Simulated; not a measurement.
# Cd chain started as a strip of triangles: period, moment and channels by functional

How many channels does the Cd chain started as a strip of triangles carry, and how sure is the answer?

Main program and level: unnamed code; DFT PBE, plane waves, PAW; relaxation of a chain's period, in the first sound run; inputs show where later runs differ.

## 1. The starting structure

The cell holds 2 atoms: 2 Cd. Cell: a = 9.000 Å, b = 7.500 Å, c = 2.818 Å, α = 90.0°, β = 90.0°, γ = 90.0°. Vacuum lies along a and b. The structure's axis is c.

## 2. Relaxation of atoms and period, level PBE, functional PBE

Band widths follow the bond lengths, so the chain is relaxed first. The atoms and the third cell vector are free; the box across stays fixed as vacuum. Moments are seeded so that a magnetic state can form if it lies lower. A Fermi-Dirac smearing is set since the result may be a metal. The pressure printed is a third of the stress's trace over the whole box, vacuum included; only the stress along the axis is relaxed.

The input, input.yaml:

```yaml
crystal:
  lattice:
    - [9.0, 0.0, 0.0]
    - [0.0, 7.5, 0.0]
    - [0.0, 0.0, 2.81808]
  atoms:
    - { symbol: Cd, position: [0.36624, 0.5, 0.0], spin: 0.5 }
    - { symbol: Cd, position: [0.63376, 0.5, 0.5], spin: 0.5 }
magnetization:
  spin_polarized: true
kpoints:
  mp_grid: { grid: [1, 1, 29] }
scf:
  occupations: { method: fermi_dirac, width: 0.05 }
hamiltonian:
  xc: pbe
relax:
  cell: { fix: [a, b, alpha, beta, gamma] }
  max_steps: 60
```

On the command line:

```bash
dft run input.yaml --threads 4 --pin off --max-ram 8192MiB --backend cpu --events-out ev --progress --plain --runs-dir out
```

Numbers of over 12 decimals in the logs are rounded to 6 here.

The program printed:

```text
Engine: dft, aarch64-unknown-linux-gnu
Pseudopotentials: kind: paw
Pseudopotential: Cd, paw, valence charge 20, recommended cutoff 420 eV (normal), Cd.paw
Functional definition: PBE
  parameter kappa = 0.804
  parameter beta = 0.066725
  exchange = pbe_x(kappa = kappa, mu = beta*pi^2/3)
  correlation = pbe_c(beta = beta)
Crystal: 2 atoms, lattice volume = 190.220 Å³
Basis set: ecut = 420 eV, 3743 PW (Γ), exchange–correlation on 128×108×40 points (8 copies of the dense FFT grid, shifted against one another)
Bands: 25, of which v1, the nominal top of the filled ones, is band 20 counted from 1 (19 counted from 0)
Symmetry: 8 space group operations
Space group: Pmma (ITA 51), of the structure as read, at distance tolerance 5.8e-5 Å
Magnetic group: BNS 51.289 (UNI 387), of the structure as read, at distance tolerance 5.8e-5 Å
k-points: 15 of 29
Non-local potential: Cd, projectors of the file, l = 0: 3, l = 1: 2, l = 2: 2, l = 3: 1
PAW form: soft (Blöchl's): semilocal exchange-correlation on the pseudo side does not see the compensation charge
PAW one-centre angular grid: Cd, 590 points (default); XC on 64 Gauss nodes
Initial density: superposition of atomic densities (neutral atoms: chi_scale 0, normalization atom)
Starting moments: Σ|m| = 1 μB on 2 of 2 sites
Initial wavefunctions: pseudopotential atomic-orbital guess
Functional: x = pbe(κ = 0.804, μ = 0.219515), c = pbe(β = 0.066725)
iter 1 solved again at ethr=6.48e-4 eV; its pass at ethr=3.10e-3 eV (dr2=2.59e-1 eV) is discarded
SCF iter   1: F=—  HF=-16507.531462 eV  |F-HF|=—  |Δ(HF+E_count)|=         —  Δρ=1.96e-2 (↑1.96e-2 ↓1.24e-2)  dr2=2.72e-1  dr2_m=4.18e-1  M=0.070 μB ∫|m|=0.073 μB  β_m=0.30  ethr=6.48e-4  ⟨swp⟩=1.0  Hψ=4270  notcnv=0
preconditioner: auto → LDOS  [metal: Δε(μ)=0.057 eV  Ē_g=10.821 eV  σ=0.050 eV  W_gap=0.27  n_scr=22 (ndim 8)  ℏωp=13.2 eV  f_vac=0.651  D(μ)=1.66/eV (n_scr^D=8)]
spin=Collinear: LDOS preconditioning applied to the charge; magnetization (m = ρ↑ − ρ↓) channel mixes plain (no charge-response kernel on spin).
SCF iter   2: F=—  HF=-16507.518625 eV  |F-HF|=—  |Δ(HF+E_count)|=   1.28e-2  Δρ=1.24e-2 (↑1.24e-2 ↓1.05e-2)  dr2=8.51e-2  dr2_m=2.15e-1  M=0.052 μB ∫|m|=0.056 μB  β_m=0.30  ethr=6.48e-4  ⟨swp⟩=2.5  Hψ=1223  notcnv=0
SCF iter   3: F=—  HF=-16507.528021 eV  |F-HF|=—  |Δ(HF+E_count)|=   9.40e-3  Δρ=8.48e-3 (↑7.74e-3 ↓8.48e-3)  dr2=1.93e-2  dr2_m=1.10e-1  M=0.042 μB ∫|m|=0.045 μB  β_m=0.30  ethr=2.13e-4  ⟨swp⟩=2.5  Hψ=1461  notcnv=0  defer=12
SCF iter   4: F=—  HF=-16507.541842 eV  |F-HF|=—  |Δ(HF+E_count)|=   1.38e-2  Δρ=5.71e-3 (↑5.71e-3 ↓5.68e-3)  dr2=9.58e-4  dr2_m=5.61e-2  M=0.035 μB ∫|m|=0.037 μB  β_m=0.30  ethr=4.83e-5  ⟨swp⟩=2.6  Hψ=1304  notcnv=0  defer=12
SCF iter   5: F=—  HF=-16507.548485 eV  |F-HF|=—  |Δ(HF+E_count)|=   6.64e-3  Δρ=4.09e-3 (↑4.09e-3 ↓4.05e-3)  dr2=3.58e-4  dr2_m=2.87e-2  M=0.029 μB ∫|m|=0.030 μB  β_m=0.30  ethr=2.39e-6  ⟨swp⟩=2.0  Hψ=1151  notcnv=0  defer=12
SCF iter   6: F=—  HF=-16507.551911 eV  |F-HF|=—  |Δ(HF+E_count)|=   3.43e-3  Δρ=2.91e-3 (↑2.90e-3 ↓2.91e-3)  dr2=4.25e-5  dr2_m=1.47e-2  M=0.024 μB ∫|m|=0.025 μB  β_m=0.30  ethr=8.94e-7  ⟨swp⟩=2.0  Hψ=1203  notcnv=0  defer=12
SCF iter   7: F=—  HF=-16507.553290 eV  |F-HF|=—  |Δ(HF+E_count)|=   1.38e-3  Δρ=2.08e-3 (↑2.08e-3 ↓2.08e-3)  dr2=8.13e-6  dr2_m=7.54e-3  M=0.020 μB ∫|m|=0.021 μB  β_m=0.30  ethr=1.06e-7  ⟨swp⟩=2.0  Hψ=1110  notcnv=0  defer=12
Mixer restart at iter 7: flushing history
spin-set hold released at iteration 7 (site moments contracting): the magnetisation degrees of freedom join the quasi-Newton model from the next iteration; the mixer history was flushed
SCF iter   8: F=—  HF=-16507.553986 eV  |F-HF|=—  |Δ(HF+E_count)|=   6.97e-4  Δρ=1.49e-3 (↑1.49e-3 ↓1.49e-3)  dr2=4.84e-6  dr2_m=3.87e-3  M=0.017 μB ∫|m|=0.018 μB  β_m=0.65  ethr=2.03e-8  ⟨swp⟩=2.4  Hψ=1313  notcnv=0  defer=12
SCF iter   9: F=—  HF=-16507.554737 eV  |F-HF|=—  |Δ(HF+E_count)|=   7.51e-4  Δρ=2.58e-5 (↑2.23e-5 ↓2.58e-5)  dr2=3.33e-7  dr2_m=9.66e-7  M=0.007 μB ∫|m|=0.008 μB  β_m=0.82  ethr=1.21e-8  ⟨swp⟩=3.0  Hψ=1514  notcnv=0  defer=12
SCF iter  10: F=—  HF=-16507.554759 eV  |F-HF|=—  |Δ(HF+E_count)|=   2.22e-5  Δρ=1.69e-5 (↑1.48e-5 ↓1.69e-5)  dr2=1.37e-7  dr2_m=4.11e-7  M=0.005 μB ∫|m|=0.005 μB  β_m=0.91  ethr=2.50e-10  ⟨swp⟩=5.1  Hψ=2520  notcnv=0
SCF iter  11: F=—  HF=-16507.554764 eV  |F-HF|=—  |Δ(HF+E_count)|=   4.85e-6  Δρ=1.27e-5 (↑1.27e-5 ↓1.03e-5)  dr2=3.67e-7  dr2_m=1.27e-7  M=0.003 μB ∫|m|=0.003 μB  β_m=0.84  ethr=2.50e-10  ⟨swp⟩=5.0  Hψ=2560  notcnv=0
SCF iter  12: F=—  HF=-16507.554766 eV  |F-HF|=—  |Δ(HF+E_count)|=   1.37e-6  Δρ=5.27e-6 (↑4.20e-6 ↓5.27e-6)  dr2=1.62e-8  dr2_m=3.47e-8  M=0.001 μB ∫|m|=0.001 μB  β_m=0.92  ethr=2.50e-10  ⟨swp⟩=2.8  Hψ=2965  notcnv=0
SCF iter  13: F=—  HF=-16507.554766 eV  |F-HF|=—  |Δ(HF+E_count)|=   4.23e-7  Δρ=1.08e-6 (↑1.08e-6 ↓9.30e-7)  dr2=7.46e-9  dr2_m=8.61e-10  M=0.000 μB ∫|m|=0.000 μB  β_m=0.79  ethr=4.04e-11  ⟨swp⟩=4.7  Hψ=2442  notcnv=0
SCF iter  14: F=—  HF=-16507.554766 eV  |F-HF|=—  |Δ(HF+E_count)|=   8.28e-9  Δρ=2.83e-7 (↑2.83e-7 ↓2.16e-7)  dr2=6.77e-10  dr2_m=4.29e-11  M=0.000 μB ∫|m|=0.000 μB  β_m=0.88  ethr=1.87e-11  ⟨swp⟩=3.2  Hψ=1844  notcnv=0
SCF iter  15: F=-16507.554766 eV  HF=-16507.554766 eV  |F-HF|=1.82e-11  |Δ(HF+E_count)|=  7.57e-10  Δρ=7.96e-8 (↑7.96e-8 ↓5.20e-8)  dr2=4.39e-11  dr2_m=3.27e-12  M=0.000 μB ∫|m|=0.000 μB  ethr=1.69e-12  ⟨swp⟩=2.5  Hψ=1443  notcnv=0
WARN: the starting moments were not kept: the SCF closed with an absolute magnetisation of 1.5e-5 μB, where they sum to 1 μB in size (2 sites). That is at most 0.1 of that sum. Measured as dr2_m measures the in/out step, that magnetisation stands 9.7e-12 eV from none, at or under the dr2_threshold of 1.0e-7 eV: it is no larger than a step whose dr2_m would equal this threshold. The system may hold no moment; this SCF [...]
SCF 1 converged in 15 iterations: F = -16507.554766 eV  dr2 = 4.39e-11
  greatest PAW one-centre occupation: 1.000 electrons in one spin orbital (limit 2), on the Cd atom at site 1 (counted from 0), in its partial waves of l = 0
relax step   1: F+E_penalty+E_count = -16507.55476612 eV  Δ(F+E_penalty+E_count) = +0.000e0 eV  max|allowed force component| = 1.016e0 eV/Å  Δτ_max = 0.0000 Å  P = +1.288 GPa  Ω = 190.220 Å³  fix = [a, b, alpha, beta, gamma]  reactions: a +2.474, b +0.038 GPa  (15 SCF iters, dr2 threshold 1.00e-7 eV, accepted)
Crystal: 2 atoms, lattice volume = 192.963 Å³
[...]
SCF iter  10: F=-16507.747061 eV  HF=-16507.747061 eV  |F-HF|=3.31e-10  |Δ(HF+E_count)|=   3.86e-9  Δρ=2.09e-7 (↑2.08e-7 ↓2.09e-7)  dr2=7.69e-12  dr2_m=7.51e-11  M=0.000 μB ∫|m|=0.000 μB  ethr=1.00e-12  ⟨swp⟩=1.0  Hψ=2020  notcnv=0
the starting moments were not kept: the SCF closed with an absolute magnetisation of 1.5e-4 μB, where they sum to 1 μB in size (2 sites). That is at most 0.1 of that sum. Measured as dr2_m measures the in/out step, that magnetisation stands 7.3e-10 eV from none, at or under the dr2_threshold of 2.0e-7 eV: it is no larger than a step whose dr2_m would equal this threshold.
SCF 3 converged in 10 iterations: F = -16507.747061 eV  dr2 = 7.69e-12
relax step   3: F+E_penalty+E_count = -16507.74706067 eV  Δ(F+E_penalty+E_count) = -1.392e-2 eV  max|allowed force component| = 1.362e-1 eV/Å  Δτ_max = 0.0399 Å  P = +0.204 GPa  Ω = 193.557 Å³  energy of the carried Pulay correction = -3.092e-4 eV  fix = [a, b, alpha, beta, gamma]  reactions: a +0.630, b -0.169 GPa  (10 SCF iters, dr2 threshold 2.00e-7 eV, accepted)
[...]
relax step   4: F+E_penalty+E_count = -16507.76353724 eV  Δ(F+E_penalty+E_count) = -1.648e-2 eV  max|allowed force component| = 7.216e-2 eV/Å  Δτ_max = 0.0843 Å  P = -0.007 GPa  Ω = 194.612 Å³  energy of the carried Pulay correction = -4.051e-4 eV  fix = [a, b, alpha, beta, gamma]  reactions: a +0.465, b -0.219 GPa  (10 SCF iters, dr2 threshold 2.00e-7 eV, accepted)
[...]
relax step   5: F+E_penalty+E_count = -16507.77435423 eV  Δ(F+E_penalty+E_count) = -1.082e-2 eV  max|allowed force component| = 2.855e-2 eV/Å  Δτ_max = 0.1359 Å  P = -0.226 GPa  Ω = 193.940 Å³  energy of the carried Pulay correction = -3.441e-4 eV  fix = [a, b, alpha, beta, gamma]  reactions: a +0.116, b -0.235 GPa  (9 SCF iters, dr2 threshold 2.00e-7 eV, accepted)
[...]
relax step   6: F+E_penalty+E_count = -16507.77893667 eV  Δ(F+E_penalty+E_count) = -4.582e-3 eV  max|allowed force component| = 1.544e-2 eV/Å  Δτ_max = 0.0145 Å  P = -0.134 GPa  Ω = 192.550 Å³  energy of the carried Pulay correction = -2.169e-4 eV  fix = [a, b, alpha, beta, gamma]  reactions: a +0.149, b -0.234 GPa  (7 SCF iters, dr2 threshold 2.00e-7 eV, accepted)
[...]
relax step   7: F+E_penalty+E_count = -16507.78099016 eV  Δ(F+E_penalty+E_count) = -2.053e-3 eV  max|allowed force component| = 3.574e-3 eV/Å  Δτ_max = 0.0186 Å  P = -0.017 GPa  Ω = 190.944 Å³  energy of the carried Pulay correction = -6.786e-5 eV  fix = [a, b, alpha, beta, gamma]  reactions: a +0.194, b -0.232 GPa  (7 SCF iters, dr2 threshold 2.00e-7 eV, accepted)
Initial wavefunctions: pseudopotential atomic-orbital guess (no wavefunctions were taken with the density)
iter 1 solved again at ethr=1.56e-7 eV; its pass at ethr=3.10e-3 eV (dr2=6.25e-5 eV) is discarded
SCF iter   1: F=—  HF=-16507.781060 eV  |F-HF|=—  |Δ(HF+E_count)|=         —  Δρ=3.58e-6 (↑3.58e-6 ↓3.56e-6)  dr2=1.63e-8  dr2_m=5.99e-11  M=-0.000 μB ∫|m|=0.000 μB  β_m=0.30  ethr=1.56e-7  ⟨swp⟩=3.0  Hψ=5198  notcnv=0
eigensolver tolerance schedule: the retry pair's looser diagonalisation over-reported the residual by 3831.56 of it (diagonalisation noise at 0.24 of the residual, at the tolerance the schedule requests for it); recorded, not acted on — ethr = c·dr2/N_el stays at c = 1.0e-1
preconditioner: auto → Resta (q_TF=auto, 2.103 Å⁻¹)  ε∞=2.5  [insulator: Δε(μ)=0.144 eV  Ē_g=10.659 eV  σ=0.050 eV  W_gap=0.52  n_scr=22 (ndim 8)  ℏωp=13.2 eV  f_vac=0.623  D(μ)=1.33/eV (n_scr^D=8)  ε∞_Penn≈2.5  vacuum switching on, ρ_ref=8.2e-3 e/Å³]
spin=Collinear: Resta preconditioning applied to the charge; magnetization (m = ρ↑ − ρ↓) channel mixes plain (no charge-response kernel on spin).
SCF iter   2: F=—  HF=-16507.781070 eV  |F-HF|=—  |Δ(HF+E_count)|=   1.01e-5  Δρ=2.41e-6 (↑2.41e-6 ↓2.40e-6)  dr2=7.05e-9  dr2_m=4.43e-11  M=-0.000 μB ∫|m|=0.000 μB  β_m=0.55  ethr=4.08e-11  ⟨swp⟩=3.2  Hψ=1500  notcnv=0
SCF iter   3: F=—  HF=-16507.781071 eV  |F-HF|=—  |Δ(HF+E_count)|=   1.06e-6  Δρ=4.20e-7 (↑4.04e-7 ↓4.20e-7)  dr2=2.36e-10  dr2_m=1.54e-11  M=-0.000 μB ∫|m|=0.000 μB  β_m=0.63  ethr=1.76e-11  ⟨swp⟩=3.0  Hψ=1320  notcnv=0
SCF iter   4: F=-16507.781071 eV  HF=-16507.781071 eV  |F-HF|=1.75e-10  |Δ(HF+E_count)|=   1.60e-7  Δρ=9.01e-8 (↑9.01e-8 ↓7.92e-8)  dr2=1.43e-11  dr2_m=6.46e-12  M=-0.000 μB ∫|m|=0.000 μB  ethr=1.00e-12  ⟨swp⟩=4.3  Hψ=3532  notcnv=0
the starting moments were not kept: the SCF closed with an absolute magnetisation of 1.8e-5 μB, where they sum to 1 μB in size (2 sites). That is at most 0.1 of that sum. Measured as dr2_m measures the in/out step, that magnetisation stands 1.3e-11 eV from none, at or under the dr2_threshold of 2.0e-11 eV: it is no larger than a step whose dr2_m would equal this threshold.
SCF 8 converged in 4 iterations: F = -16507.781071 eV  dr2 = 1.43e-11
relax step   8: F+E_penalty+E_count = -16507.78107129 eV  Δ(F+E_penalty+E_count) = -8.112e-5 eV  max|allowed force component| = 3.565e-3 eV/Å  Δτ_max = 0.0000 Å  P = -0.017 GPa  Ω = 190.944 Å³  fix = [a, b, alpha, beta, gamma]  reactions: a +0.194, b -0.233 GPa  stress off target by 1.13e-2 GPa on what of the cell is left free  SCF on the basis re-selected at this cell (its energy is not comparable with the rows above)  (4 SCF iters)
basis re-selected at this cell: Δ(F+E_penalty+E_count) = -8.112e-5 eV, ΔP = -0.000 GPa vs the last step (what re-selecting the basis moved, of the pressure what is left beyond the Pulay correction that the steps carried, after the strain that the cell walked since its last selection, with what the two solves' SCF thresholds leave and, on support functions, any second-order correction that the steps lacked; it is no m [...]
SCF converged after 4 iterations
Magnetization: -0.0000 μB (20.0000 up, 20.0000 down)
Absolute magnetization: 0.0000 μB (∫|ρ↑−ρ↓|, with the PAW one-centre terms)
Spin contamination: 0.0000 ħ² per cell (⟨S²⟩ above its minimum at these occupations)
Per-site moments (μB) at R_I (Å): [(-8.432384960045961e-7, 1.166882), (-8.432384961327332e-7, 1.166882)]
Free energy (F): -16507.781071 eV
Harris-Foulkes:  -16507.781071 eV  (|F-HF|=1.75e-10)
Internal energy: -16507.769792 eV  (E = F + TS)
E sigma→0 (E₀):  -16507.775432 eV
Entropy (-TS):   -0.011279 eV (-5.640 meV/atom)
Fermi energy:    0.820353 eV
--- Per-component energies (eV) ---
  E_band       = -1331.783175
  E_kinetic    = 1009.751566
  E_local      = -13134.184093  (includes V_loc(G=0)·N_el)
  E_nonlocal   = 63.411584
  E_hartree    = 6124.404197
  E_xc         = -352.041344
  E_vxc        = -441.026224  (∫ρ·V_xc dr)
  E_paw        = -8164.854294  (= ΣΔE_a)
  E_vpaw       = -1078.544830  (= ΣTr[D̂ρ^β])
  E_aug_tail   = 0.000026  (compensation charges beyond the density's cutoff)
  E_ewald      = -2054.257433
  E_smearing   = -0.011279  (= −TS)
  E_closure    = -0.000000  (closes the sum)
  Σ components = -16507.781071   (vs F -16507.781071, Δ=0.00e0)
--- Forces (eV/Å), atoms counted from 1 ---
  atom   1  Cd    -0.00356527     0.00000000     0.00000000
  atom   2  Cd     0.00356527     0.00000000     0.00000000
  max |Σ_I F_I| component: 4.34e-19 eV/Å
--- Stress (GPa, compression-positive) ---
        0.193559       0.000000       0.000000
        0.000000      -0.232885       0.000000
        0.000000       0.000000      -0.011347
  P = ⅓ Tr σ = -0.0169 GPa (-0.169 kbar)
--- Relaxed structure (7 steps of the walk, 7 accepted, 1 SCFs on fresh bases) ---
  F+E_penalty+E_count = -16507.78107129 eV   max|allowed force component| = 3.565e-3 eV/Å   (the final SCF, on the basis selected at the relaxed cell)
  cell:  # Å, volume = 190.9444 Å³
    - [9.0, 0.0, 0.0]
    - [0.0, 7.5, 0.0]
    - [0.0, 0.0, 2.828806]
  atoms:
    - { symbol: Cd, position: [0.322982, 0.5, 0.0] }
    - { symbol: Cd, position: [0.677018, 0.5, 0.5] }
```

The job ended after 18 s (4 threads of Arm Neoverse V2, shared host; peak memory 0.5 GiB).

Step by step:

| step | energy less that of the first step (eV) | largest force component (eV/Å) | pressure (GPa) | volume (Å³) |
| --- | --- | --- | --- | --- |
| 1 | 0.0000 | 1.0157 | 1.29 | 190.22 |
| 2 | -0.1784 | 0.2003 | 0.30 | 192.96 |
| 3 | -0.1923 | 0.1362 | 0.20 | 193.56 |
| 4 | -0.2088 | 0.0722 | -0.01 | 194.61 |
| 5 | -0.2196 | 0.0286 | -0.23 | 193.94 |
| 6 | -0.2242 | 0.0154 | -0.13 | 192.55 |
| 7 | -0.2262 | 0.0036 | -0.02 | 190.94 |
| 8* | -0.2263 | 0.0036 | -0.02 | 190.94 |

Relaxation steps marked * repeat the geometry before them on a plane-wave basis chosen anew for their cell, so energy and pressure can jump there.

Forces are held to the 8 operations that the run works with; a distortion that breaks them can't arise in this run.

| cell as run | before | after | change |
| --- | --- | --- | --- |
| c (Å) | 2.818 | 2.829 | +0.4 % |

The atoms that moved most (Å, along periodic axes as changes of fractional coordinates times the final cell, across vacuum about the mean position):

| atom | dx | dy | dz | length |
| --- | --- | --- | --- | --- |
| Cd1 | -0.389 | 0.000 | 0.000 | 0.389 |
| Cd2 | 0.389 | 0.000 | 0.000 | 0.389 |

Final coordinates:

```
Cd
1.0
     9.00000    0.00000    0.00000
     0.00000    7.50000    0.00000
     0.00000    0.00000    2.82881
Cd
2
Direct
  0.32298 0.50000 0.00000
  0.67702 0.50000 0.50000
```

Numbers from this step:

- energy at zero smearing: -16507.7754 eV
- cell length along the wire: 2.829 Å

The cell's length comes to 2.829 Å with no moment.

[end of part 1 of 4]

[Logs are printed without paths, hosts, clocks, repeated set-up lines and the standing remarks that a program may print on its own settings, such as how far it seeks lower states.]

[Hosts, paths, dates, database ids (printed as entryN), source tags and the programs' standing remarks are cut or masked in the printed files.]
